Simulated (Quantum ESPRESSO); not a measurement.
# The valence band of AlV2C as photoemission sees it, part 3 of 19

What would valence photoemission of AlV2C look like, and what sets its shape?

Quantum ESPRESSO 7.5; DFT, LDA, plane waves, ultrasoft GBRV pseudopotentials, scalar-relativistic (the session's first sound run).

So far. Step 2 (The base run: self-consistent run): The run ends at a pressure of -8.68 GPa, with forces up to 0.62 eV/Å.

**4. Projected DOS and spectra**

projwfc.x splits the states by atom and shell, which the spectra need, since each shell has its own cross section.

Contents of projwfc.in:

```
&projwfc
  prefix = 'pes'
  outdir = './tmp'
  filpdos = 'pes'
  ngauss = 0
  degauss = 0.00735
  DeltaE = 0.05
  Emin = -16.36
  Emax = 25.64
/
```

Launch:

```
$ OMP_NUM_THREADS=1 mpirun -n 4 projwfc.x -nk 4 -in projwfc.in > projwfc.out
```

What it wrote:

```text
[banner, memory and clock lines left out]
Program PROJWFC v.7.5 starts

          URL

     ./tmp/pes.save/

     IMPORTANT: XC functional enforced from input :
     Exchange-correlation= PZ
                           (   1   1   0   0   0   0   0)
     Any further DFT definition will be discarded
     Please, verify this is what you really want

     G-vector sticks info

     Check: negative core charge=   -0.000005

     Gaussian broadening (read from input): ngauss,degauss=   0    0.007350

     Calling projwave ....

  Problem Sizes
  natomwfc =           56
  nbnd     =           55
  nkstot   =          222
  npwx     =         2781
  nkb      =          106

     Atomic states used for projection
     (read from pseudopotential files):

     state #   1: atom   1 (V  ), wfc  1 (l=0 m= 1)
     state #   2: atom   1 (V  ), wfc  2 (l=1 m= 1)
     state #   3: atom   1 (V  ), wfc  2 (l=1 m= 2)
     state #   4: atom   1 (V  ), wfc  2 (l=1 m= 3)
     state #   5: atom   1 (V  ), wfc  3 (l=0 m= 1)
     state #   6: atom   1 (V  ), wfc  4 (l=2 m= 1)
     state #   7: atom   1 (V  ), wfc  4 (l=2 m= 2)
     state #   8: atom   1 (V  ), wfc  4 (l=2 m= 3)
     state #   9: atom   1 (V  ), wfc  4 (l=2 m= 4)
     state #  10: atom   1 (V  ), wfc  4 (l=2 m= 5)
     state #  11: atom   2 (V  ), wfc  1 (l=0 m= 1)
     state #  12: atom   2 (V  ), wfc  2 (l=1 m= 1)
     state #  13: atom   2 (V  ), wfc  2 (l=1 m= 2)
     state #  14: atom   2 (V  ), wfc  2 (l=1 m= 3)
     state #  15: atom   2 (V  ), wfc  3 (l=0 m= 1)
     state #  16: atom   2 (V  ), wfc  4 (l=2 m= 1)
[...]
state #  33: atom   4 (V  ), wfc  2 (l=1 m= 2)
     state #  34: atom   4 (V  ), wfc  2 (l=1 m= 3)
     state #  35: atom   4 (V  ), wfc  3 (l=0 m= 1)
     state #  36: atom   4 (V  ), wfc  4 (l=2 m= 1)
     state #  37: atom   4 (V  ), wfc  4 (l=2 m= 2)
     state #  38: atom   4 (V  ), wfc  4 (l=2 m= 3)
     state #  39: atom   4 (V  ), wfc  4 (l=2 m= 4)
     state #  40: atom   4 (V  ), wfc  4 (l=2 m= 5)
     state #  41: atom   5 (Al ), wfc  1 (l=0 m= 1)
     state #  42: atom   5 (Al ), wfc  2 (l=1 m= 1)
     state #  43: atom   5 (Al ), wfc  2 (l=1 m= 2)
     state #  44: atom   5 (Al ), wfc  2 (l=1 m= 3)
     state #  45: atom   6 (Al ), wfc  1 (l=0 m= 1)
     state #  46: atom   6 (Al ), wfc  2 (l=1 m= 1)
     state #  47: atom   6 (Al ), wfc  2 (l=1 m= 2)
     state #  48: atom   6 (Al ), wfc  2 (l=1 m= 3)
     state #  49: atom   7 (C  ), wfc  1 (l=0 m= 1)
     state #  50: atom   7 (C  ), wfc  2 (l=1 m= 1)
     state #  51: atom   7 (C  ), wfc  2 (l=1 m= 2)
     state #  52: atom   7 (C  ), wfc  2 (l=1 m= 3)
     state #  53: atom   8 (C  ), wfc  1 (l=0 m= 1)
     state #  54: atom   8 (C  ), wfc  2 (l=1 m= 1)
     state #  55: atom   8 (C  ), wfc  2 (l=1 m= 2)
     state #  56: atom   8 (C  ), wfc  2 (l=1 m= 3)

 k =   0.0000000000  0.0000000000  0.0000000000
==== e(   1) =   -50.08457 eV ====
     psi = 0.235*[#   1]+0.235*[#  11]+0.235*[#  21]+0.235*[#  31]+0.011*[#   5]
          +0.011*[#  15]+0.011*[#  25]+0.011*[#  35]+0.005*[#  49]+0.005*[#  53]
          +0.001*[#  41]+0.001*[#  45]
    |psi|^2 = 1.000
==== e(   2) =   -50.08451 eV ====
     psi = 0.227*[#   1]+0.227*[#  11]+0.227*[#  21]+0.227*[#  31]+0.029*[#  42]
          +0.029*[#  46]+0.006*[#   5]+0.006*[#  15]+0.006*[#  25]+0.006*[#  35]
          +0.005*[#  49]+0.005*[#  53]
    |psi|^2 = 1.000
==== e(   3) =   -50.02493 eV ====
     psi = 0.237*[#   1]+0.237*[#  11]+0.237*[#  21]+0.237*[#  31]+0.018*[#  50]
          +0.018*[#  54]+0.005*[#  41]+0.005*[#  45]+0.001*[#   6]+0.001*[#  16]
          +0.001*[#  26]+0.001*[#  36]
    |psi|^2 = 1.000
==== e(   4) =   -50.02486 eV ====
     psi = 0.226*[#   1]+0.226*[#  11]+0.226*[#  21]+0.226*[#  31]+0.028*[#  42]
          +0.028*[#  46]+0.015*[#  50]+0.015*[#  54]+0.001*[#   5]+0.001*[#  15]
          +0.001*[#  25]+0.001*[#  35]
    |psi|^2 = 1.000
==== e(   5) =   -24.47301 eV ====
     psi = 0.244*[#   2]+0.244*[#  12]+0.244*[#  22]+0.244*[#  32]+0.007*[#  49]
          +0.007*[#  53]+0.004*[#  41]+0.004*[#  45]
    |psi|^2 = 1.000
==== e(   6) =   -24.47061 eV ====
     psi = 0.243*[#   2]+0.243*[#  12]+0.243*[#  22]+0.243*[#  32]+0.007*[#  49]
          +0.007*[#  53]+0.004*[#  42]+0.004*[#  46]+0.002*[#   5]+0.002*[#  15]
          +0.002*[#  25]+0.002*[#  35]
    |psi|^2 = 1.000
==== e(   7) =   -24.13465 eV ====
     psi = 0.247*[#   2]+0.247*[#  12]+0.247*[#  22]+0.247*[#  32]+0.002*[#  41]
          +0.002*[#  45]+0.002*[#   5]+0.002*[#  15]+0.002*[#  25]+0.002*[#  35]

    |psi|^2 = 1.000
==== e(   8) =   -24.13210 eV ====
     psi = 0.245*[#   2]+0.245*[#  12]+0.245*[#  22]+0.245*[#  32]+0.007*[#  42]
          +0.007*[#  46]+0.001*[#  50]+0.001*[#  54]
    |psi|^2 = 1.000
==== e(   9) =   -24.07510 eV ====
     psi = 0.125*[#   3]+0.125*[#   4]+0.125*[#  13]+0.125*[#  14]+0.125*[#  23]
          +0.125*[#  24]+0.125*[#  33]+0.125*[#  34]
    |psi|^2 = 1.000
==== e(  10) =   -24.07510 eV ====
     psi = 0.125*[#   3]+0.125*[#   4]+0.125*[#  13]+0.125*[#  14]+0.125*[#  23]
          +0.125*[#  24]+0.125*[#  33]+0.125*[#  34]
    |psi|^2 = 1.000
==== e(  11) =   -24.07504 eV ====
     psi = 0.125*[#   3]+0.125*[#   4]+0.125*[#  13]+0.125*[#  14]+0.125*[#  23]
          +0.125*[#  24]+0.125*[#  33]+0.125*[#  34]
    |psi|^2 = 1.000
==== e(  12) =   -24.07504 eV ====
     psi = 0.125*[#   3]+0.125*[#   4]+0.125*[#  13]+0.125*[#  14]+0.125*[#  23]
          +0.125*[#  24]+0.125*[#  33]+0.125*[#  34]
    |psi|^2 = 1.000
==== e(  13) =   -24.03676 eV ====
     psi = 0.124*[#   3]+0.124*[#   4]+0.124*[#  13]+0.124*[#  14]+0.124*[#  23]
          +0.124*[#  24]+0.124*[#  33]+0.124*[#  34]
    |psi|^2 = 1.000
==== e(  14) =   -24.03676 eV ====
     psi = 0.124*[#   3]+0.124*[#   4]+0.124*[#  13]+0.124*[#  14]+0.124*[#  23]
          +0.124*[#  24]+0.124*[#  33]+0.124*[#  34]
    |psi|^2 = 1.000
==== e(  15) =   -24.03670 eV ====
     psi = 0.124*[#   3]+0.124*[#   4]+0.124*[#  13]+0.124*[#  14]+0.124*[#  23]
          +0.124*[#  24]+0.124*[#  33]+0.124*[#  34]
    |psi|^2 = 1.000
==== e(  16) =   -24.03670 eV ====
     psi = 0.124*[#   3]+0.124*[#   4]+0.124*[#  13]+0.124*[#  14]+0.124*[#  23]
          +0.124*[#  24]+0.124*[#  33]+0.124*[#  34]
    |psi|^2 = 1.000
[...]
+0.125*[#  35]+0.013*[#   1]+0.013*[#  11]+0.013*[#  21]+0.013*[#  31]
          +0.003*[#  41]+0.003*[#  45]+0.003*[#   2]+0.003*[#  12]+0.003*[#  22]
          +0.003*[#  32]
[...]
+0.114*[#  35]+0.018*[#  42]+0.018*[#  46]+0.012*[#   1]+0.012*[#  11]
          +0.012*[#  21]+0.012*[#  31]+0.004*[#   2]+0.004*[#  12]+0.004*[#  22]
          +0.004*[#  32]
[...]
+0.019*[#  38]
[...]
+0.019*[#  38]
[...]
+0.018*[#  38]
[...]
+0.018*[#  38]
[...]
+0.018*[#  40]
[...]
+0.018*[#  40]
[...]
+0.003*[#  25]+0.003*[#  35]
[...]
+0.106*[#  36]+0.039*[#  42]+0.039*[#  46]
[...]
+0.016*[#  26]+0.016*[#  36]
[...]
+0.006*[#  43]+0.006*[#  44]+0.006*[#  47]+0.006*[#  48]
[...]
+0.006*[#  43]+0.006*[#  44]+0.006*[#  47]+0.006*[#  48]
[...]
+0.003*[#  21]+0.003*[#  31]
[...]
+0.096*[#  35]+0.049*[#  42]+0.049*[#  46]
[...]
+0.002*[#  26]+0.002*[#  36]
[...]
psi = 0.199*[#  43]+0.199*[#  44]+0.199*[#  47]+0.199*[#  48]
[...]
psi = 0.199*[#  43]+0.199*[#  44]+0.199*[#  47]+0.199*[#  48]
[...]
+0.001*[#  40]
[...]
k =   0.0000000000  0.0000000000  0.0550865710
[...]
+0.004*[#  42]+0.004*[#  46]+0.001*[#  41]+0.001*[#  45]
[...]
+0.005*[#  49]+0.005*[#  53]
[...]
+0.001*[#   6]+0.001*[#  16]+0.001*[#  26]+0.001*[#  36]
[...]
+0.024*[#  46]+0.016*[#  50]+0.016*[#  54]+0.001*[#   5]
[...]
+0.007*[#  53]+0.004*[#  41]+0.004*[#  45]
[...]
+0.002*[#  25]+0.002*[#  35]
[...]
+0.001*[#  42]+0.001*[#  46]
[...]
+0.006*[#  46]+0.001*[#  50]+0.001*[#  54]
[...]
+0.125*[#  24]+0.125*[#  33]+0.125*[#  34]
[...]
+0.125*[#  24]+0.125*[#  33]+0.125*[#  34]
[...]
+0.004*[#  32]
[...]
+0.002*[#   1]+0.002*[#  11]+0.002*[#  21]+0.002*[#  31]
[...]
+0.003*[#  22]+0.003*[#  32]
[...]
+0.002*[#  21]+0.002*[#  31]
[...]
+0.004*[#  42]+0.004*[#  46]
[...]
+0.019*[#  38]
[...]
+0.005*[#  43]+0.005*[#  44]+0.005*[#  47]+0.005*[#  48]
[...]
+0.005*[#  43]+0.005*[#  44]+0.005*[#  47]+0.005*[#  48]
[...]
+0.001*[#   1]+0.001*[#  11]+0.001*[#  21]+0.001*[#  31]
[...]
psi = 0.211*[#  43]+0.211*[#  44]+0.211*[#  47]+0.211*[#  48]
[...]
psi = 0.211*[#  43]+0.211*[#  44]+0.211*[#  47]+0.211*[#  48]
[...]
k =   0.0000000000  0.0000000000 -0.1101731419
[...]
+0.001*[#   5]+0.001*[#  15]+0.001*[#  25]+0.001*[#  35]
[...]
+0.001*[#   5]+0.001*[#  15]+0.001*[#  25]+0.001*[#  35]
[...]
+0.001*[#  41]+0.001*[#  45]+0.001*[#  50]+0.001*[#  54]
[...]
+0.001*[#  41]+0.001*[#  45]+0.001*[#  50]+0.001*[#  54]
[...]
+0.003*[#   2]+0.003*[#  12]+0.003*[#  22]+0.003*[#  32]
[...]
+0.003*[#   2]+0.003*[#  12]+0.003*[#  22]+0.003*[#  32]
[...]
+0.004*[#  49]+0.004*[#  53]+0.001*[#  50]+0.001*[#  54]
[...]
k =   0.0000000000  0.0641500299  0.0000000000
[...]
psi = 0.165*[#  43]+0.165*[#  44]+0.165*[#  47]+0.165*[#  48]
[...]
k =   0.0000000000  0.0641500299  0.0550865710
[...]
+0.001*[#  37]+0.001*[#  38]+0.001*[#  39]+0.001*[#  40]
[...]
+0.008*[#  25]+0.008*[#  35]+0.003*[#  42]+0.003*[#  46]
[...]
psi = 0.166*[#  43]+0.166*[#  44]+0.166*[#  47]+0.166*[#  48]
[...]
k =   0.0000000000  0.0641500299 -0.1101731419
[...]
+0.005*[#  49]+0.005*[#  53]
[...]
+0.005*[#  49]+0.005*[#  53]
[...]
+0.001*[#   5]+0.001*[#  15]+0.001*[#  25]+0.001*[#  35]
[...]
+0.001*[#   5]+0.001*[#  15]+0.001*[#  25]+0.001*[#  35]
[...]
+0.016*[#  22]+0.016*[#  32]
[...]
+0.016*[#  22]+0.016*[#  32]
[...]
[... cut ...]
  25]+0.003*[#  35]+0.002*[#   6]+0.002*[#  16]+0.002*[#  26]
[...]
+0.002*[#  37]+0.002*[#  38]
[...]
+0.002*[#  37]+0.002*[#  38]
[...]
+0.001*[#  46]
[...]
+0.001*[#  46]
[...]
+0.003*[#  53]+0.001*[#  41]+0.001*[#  45]
[...]
+0.003*[#  45]+0.001*[#  49]+0.001*[#  53]
[...]
+0.003*[#  45]+0.001*[#  49]+0.001*[#  53]
[...]
+0.002*[#  56]
[...]
+0.002*[#  56]
[...]
+0.003*[#   5]+0.003*[#  15]+0.003*[#  25]+0.003*[#  35]
[...]
+0.003*[#   5]+0.003*[#  15]+0.003*[#  25]+0.003*[#  35]
[...]
+0.002*[#  40]+0.002*[#  42]+0.002*[#  46]
[...]
+0.002*[#  40]+0.002*[#  42]+0.002*[#  46]
[...]
+0.001*[#  56]
[...]
+0.001*[#  56]
[...]
+0.003*[#  11]+0.003*[#  21]+0.003*[#  31]
[...]
psi = 0.091*[#   5]+0.091*[#  15]+0.091*[#  25]+0.091*[#  35]+0.069*[#  42]
[...]
+0.003*[#  11]+0.003*[#  21]+0.003*[#  31]
    |psi|^2 = 0.777
==== e(  53) =    20.88129 eV ====
     psi = 0.204*[#  42]+0.204*[#  46]+0.031*[#   5]+0.031*[#  15]+0.031*[#  25]
[...]
+0.001*[#   6]+0.001*[#  16]+0.001*[#  26]+0.001*[#  36]
    |psi|^2 = 0.834
==== e(  54) =    20.88129 eV ====
     psi = 0.204*[#  42]+0.204*[#  46]+0.031*[#   5]+0.031*[#  15]+0.031*[#  25]
[...]
+0.001*[#   6]+0.001*[#  16]+0.001*[#  26]+0.001*[#  36]
    |psi|^2 = 0.834
==== e(  55) =    22.29140 eV ====
     psi = 0.012*[#  49]+0.012*[#  53]+0.010*[#   7]+0.010*[#   8]+0.010*[#  17]
          +0.010*[#  18]+0.010*[#  27]+0.010*[#  28]+0.010*[#  37]+0.010*[#  38]
          +0.007*[#  50]+0.007*[#  54]+0.003*[#   5]+0.003*[#  15]+0.003*[#  25]
          +0.003*[#  35]+0.001*[#  42]+0.001*[#  46]
    |psi|^2 = 0.146

 k =   0.3333333333  0.5773502692  0.0000000000
==== e(   1) =   -49.99340 eV ====
     psi = 0.236*[#   1]+0.236*[#  11]+0.236*[#  21]+0.236*[#  31]+0.007*[#   5]
          +0.007*[#  15]+0.007*[#  25]+0.007*[#  35]+0.004*[#  51]+0.004*[#  52]
          +0.004*[#  55]+0.004*[#  56]+0.002*[#  43]+0.002*[#  44]+0.002*[#  47]
          +0.002*[#  48]
    |psi|^2 = 1.000
==== e(   2) =   -49.99340 eV ====
     psi = 0.236*[#   1]+0.236*[#  11]+0.236*[#  21]+0.236*[#  31]+0.007*[#   5]
          +0.007*[#  15]+0.007*[#  25]+0.007*[#  35]+0.004*[#  51]+0.004*[#  52]
          +0.004*[#  55]+0.004*[#  56]+0.002*[#  43]+0.002*[#  44]+0.002*[#  47]
          +0.002*[#  48]
    |psi|^2 = 1.000
==== e(   3) =   -49.99335 eV ====
     psi = 0.239*[#   1]+0.239*[#  11]+0.239*[#  21]+0.239*[#  31]+0.006*[#   5]
          +0.006*[#  15]+0.006*[#  25]+0.006*[#  35]+0.004*[#  51]+0.004*[#  52]
          +0.004*[#  55]+0.004*[#  56]
    |psi|^2 = 1.000
==== e(   4) =   -49.99335 eV ====
     psi = 0.239*[#   1]+0.239*[#  11]+0.239*[#  21]+0.239*[#  31]+0.006*[#   5]
          +0.006*[#  15]+0.006*[#  25]+0.006*[#  35]+0.004*[#  51]+0.004*[#  52]
          +0.004*[#  55]+0.004*[#  56]
    |psi|^2 = 1.000
==== e(   5) =   -24.39461 eV ====
     psi = 0.122*[#   3]+0.122*[#   4]+0.122*[#  13]+0.122*[#  14
```

Elapsed: 4.2 s, on 4 MPI ranks of Arm Neoverse V2, shared host.

Numbers from this step:

```
zero of energy                                 : Fermi level
share of occupied states in no projected shell : 0.0112 of the occupied states in the window
DOS at the Fermi level                         : 4.499 states/eV/cell
```

The DOS has structure finer than the step of the table below, so its rows give means over 1 eV, whole bins alone (the curve runs from -14.1 to 7.77 eV). Peaks (eV: height): total -4.0: 9.94, -1.5: 8.5, 1.0: 9, 1.5: 12.6; V 3d -4.0: 4.07, -1.5: 5.33, 1.0: 7.79, 1.5: 11.6; C 2p -4.8: 1.76, -4.0: 4.7, -3.2: 2.75, 5.7: 1.92; Al 3p -2.1: 2.07, -1.5: 2.19, 2.5: 0.788, 5.2: 0.826; C 2s -10.5: 3.31.

* holds the states left over by the projection beside any projected weight of its own. Table of DOS by E, zero at the Fermi level; means over each step; 7 of 8 lines; values in states/eV/cell:

| E (eV) | total | V 3d | C 2p | Al 3p | C 2s | V 4s | Al 3s |
| --- | --- | --- | --- | --- | --- | --- | --- |
| -13 | 0.00651 | 2.2e-5 | 1.2e-5 | 6.8e-5 | 0.00282 | 0.00344 | 3.4e-5 |
| -12 | 0.916 | 0.0379 | 0.0153 | 0.0179 | 0.441 | 0.382 | 0.00240 |
| -11 | 2.34 | 0.442 | 0.0440 | 0.0241 | 1.45 | 0.329 | 0.00127 |
| -10 | 0.733 | 0.196 | 0.00309 | 0.00251 | 0.495 | 0.0197 | 8.5e-5 |
| -9 | 0.166 | 0.00195 | 0.00718 | 0.0178 | 0.00356 | 0.0409 | 0.0921 |
| -8 | 0.740 | 0.0367 | 0.0189 | 0.201 | 0.0292 | 0.100 | 0.343 |
| -7 | 0.852 | 0.105 | 0.0418 | 0.313 | 0.0185 | 0.0944 | 0.270 |
| -6 | 2.34 | 0.622 | 0.863 | 0.339 | 0.0163 | 0.284 | 0.189 |
| -5 | 3.49 | 1.10 | 1.39 | 0.421 | 0.0356 | 0.235 | 0.259 |
| -4 | 5.75 | 2.34 | 2.51 | 0.380 | 0.0241 | 0.103 | 0.302 |
| -3 | 3.46 | 1.60 | 1.11 | 0.421 | 0.0189 | 0.0270 | 0.234 |
| -2 | 6.84 | 4.23 | 0.257 | 1.75 | 0.0597 | 0.182 | 0.180 |
| -1 | 4.40 | 3.47 | 0.0912 | 0.550 | 0.0250 | 0.0782 | 0.0708 |
| 0 | 4.41 | 3.98 | 0.0928 | 0.214 | 0.00530 | 0.0315 | 0.00603 |
| 1 | 7.60 | 6.79 | 0.226 | 0.228 | 0.0200 | 0.0967 | 0.119 |
| 2 | 7.37 | 6.14 | 0.420 | 0.544 | 0.0463 | 0.0536 | 0.0902 |
| 3 | 3.56 | 1.94 | 0.467 | 0.636 | 0.0343 | 0.0899 | 0.246 |
| 4 | 5.60 | 2.69 | 1.18 | 0.582 | 0.270 | 0.192 | 0.384 |
| 5 | 5.40 | 2.03 | 1.16 | 0.667 | 0.256 | 0.513 | 0.294 |
| 6 | 3.24 | 0.915 | 0.768 | 0.528 | 0.0962 | 0.346 | 0.236 |
| 7 | 1.85 | 0.305 | 0.144 | 0.631 | 0.0825 | 0.210 | 0.154 |

Sums over each group's atoms; a table of it gives point samples, which can step over narrow peaks. The DOS of the group by E, zero at the Fermi level; values in states/eV:

| E (eV) | V1: V 3d | C7: C 2p | Al5: Al 3p | C7: C 2s | V1: V 4s | Al5: Al 3s |
| --- | --- | --- | --- | --- | --- | --- |
| -13 | 0 | 0 | 0 | 0 | 0 | 0 |
| -12 | 0.0322 | 0.0151 | 0.0205 | 0.478 | 0.444 | 0.00283 |
| -11 | 0.309 | 0.0474 | 0.0233 | 1.13 | 0.323 | 0.00113 |
| -10 | 0.00146 | 5.5e-6 | 9.4e-6 | 0.00348 | 2.6e-5 | 0 |
| -9 | 4.7e-4 | 0.00506 | 0.00587 | 8.7e-4 | 0.0297 | 0.0568 |
| -8 | 0.0371 | 0.0188 | 0.213 | 0.0316 | 0.102 | 0.356 |
| -7 | 0.106 | 0.0349 | 0.358 | 0.0201 | 0.104 | 0.308 |
| -6 | 0.779 | 1.10 | 0.398 | 0.0172 | 0.361 | 0.213 |
| -5 | 1.13 | 1.42 | 0.483 | 0.0452 | 0.252 | 0.284 |
| -4 | 3.13 | 3.56 | 0.418 | 0.0260 | 0.105 | 0.322 |
| -3 | 1.15 | 0.794 | 0.299 | 0.0105 | 0.0181 | 0.216 |
| -2 | 4.48 | 0.280 | 1.76 | 0.0369 | 0.195 | 0.201 |
| -1 | 3.21 | 0.0529 | 0.287 | 0.0160 | 0.0839 | 0.0732 |
| 0 | 4.05 | 0.0920 | 0.202 | 0.00479 | 0.0300 | 0.00543 |
| 1 | 6.41 | 0.276 | 0.253 | 0.0193 | 0.157 | 0.0928 |
| 2 | 5.74 | 0.468 | 0.546 | 0.0580 | 0.0550 | 0.0440 |
| 3 | 1.73 | 0.450 | 0.675 | 0.0167 | 0.0678 | 0.223 |
| 4 | 2.77 | 1.14 | 0.579 | 0.315 | 0.199 | 0.400 |
| 5 | 2.14 | 1.10 | 0.736 | 0.279 | 0.715 | 0.285 |
| 6 | 0.559 | 0.429 | 0.451 | 0.0778 | 0.302 | 0.246 |
| 7 | 0.279 | 0.144 | 0.541 | 0.0794 | 0.211 | 0.160 |

This run's widths, added to any smearing of the DOS itself: Gaussian 0.2 eV, Lorentzian 0.05 eV. Intensity against binding energy, zero at the Fermi level; values in % of the maximum within 13 eV:

| binding energy (eV) | 21.2 eV | 40.8 eV | 1486.7 eV | 5950 eV | 9251.7 eV |
| --- | --- | --- | --- | --- | --- |
| -1 | 0.217 | 0.425 | 0.258 | 0.131 | 0.131 |
| 0 | 15.7 | 35.4 | 18.7 | 4.56 | 3.57 |
| 1 | 24.7 | 56.3 | 34.3 | 16.1 | 16.0 |
| 2 | 37.6 | 79.3 | 54.8 | 34.0 | 35.4 |
| 3 | 24.1 | 29.0 | 19.3 | 16.9 | 17.8 |
| 4 | 96.6 | 97.0 | 45.2 | 34.1 | 35.9 |
| 5 | 38.2 | 37.9 | 29.2 | 38.2 | 43.7 |
| 6 | 28.8 | 27.6 | 25.4 | 40.2 | 47.5 |
| 7 | 2.56 | 4.13 | 16.2 | 27.3 | 30.9 |
| 8 | 1.62 | 2.61 | 16.9 | 29.8 | 33.7 |
| 9 | 0.378 | 0.501 | 3.44 | 6.52 | 7.53 |
| 10 | 0.632 | 1.18 | 2.65 | 2.70 | 2.72 |
| 11 | 9.76 | 17.9 | 49.3 | 60.9 | 65.5 |
| 12 | - | 5.83 | 26.5 | 45.1 | 52.7 |
| 13 | - | 0.128 | 0.385 | 0.580 | 0.660 |
| 14 | - | 0.0588 | 0.132 | 0.181 | 0.202 |

(Continued in part 4 of 19.)

[Logs are printed without paths, hosts, clocks, repeated set-up lines and the standing remarks that a program may print on its own settings, such as how far it seeks lower states.]

[Hosts, paths, dates, database ids (printed as entryN), source tags and the programs' standing remarks are cut or masked in the printed files.]

[Maps of the electrostatic potential energy from the unnamed code leave out the sawtooth potential of an applied field or a dipole correction, so their vacuum need not be flat; work functions include it.]

[Peak lists hold at most the 14 tallest peaks of each spectrum; further lines can be left out.]
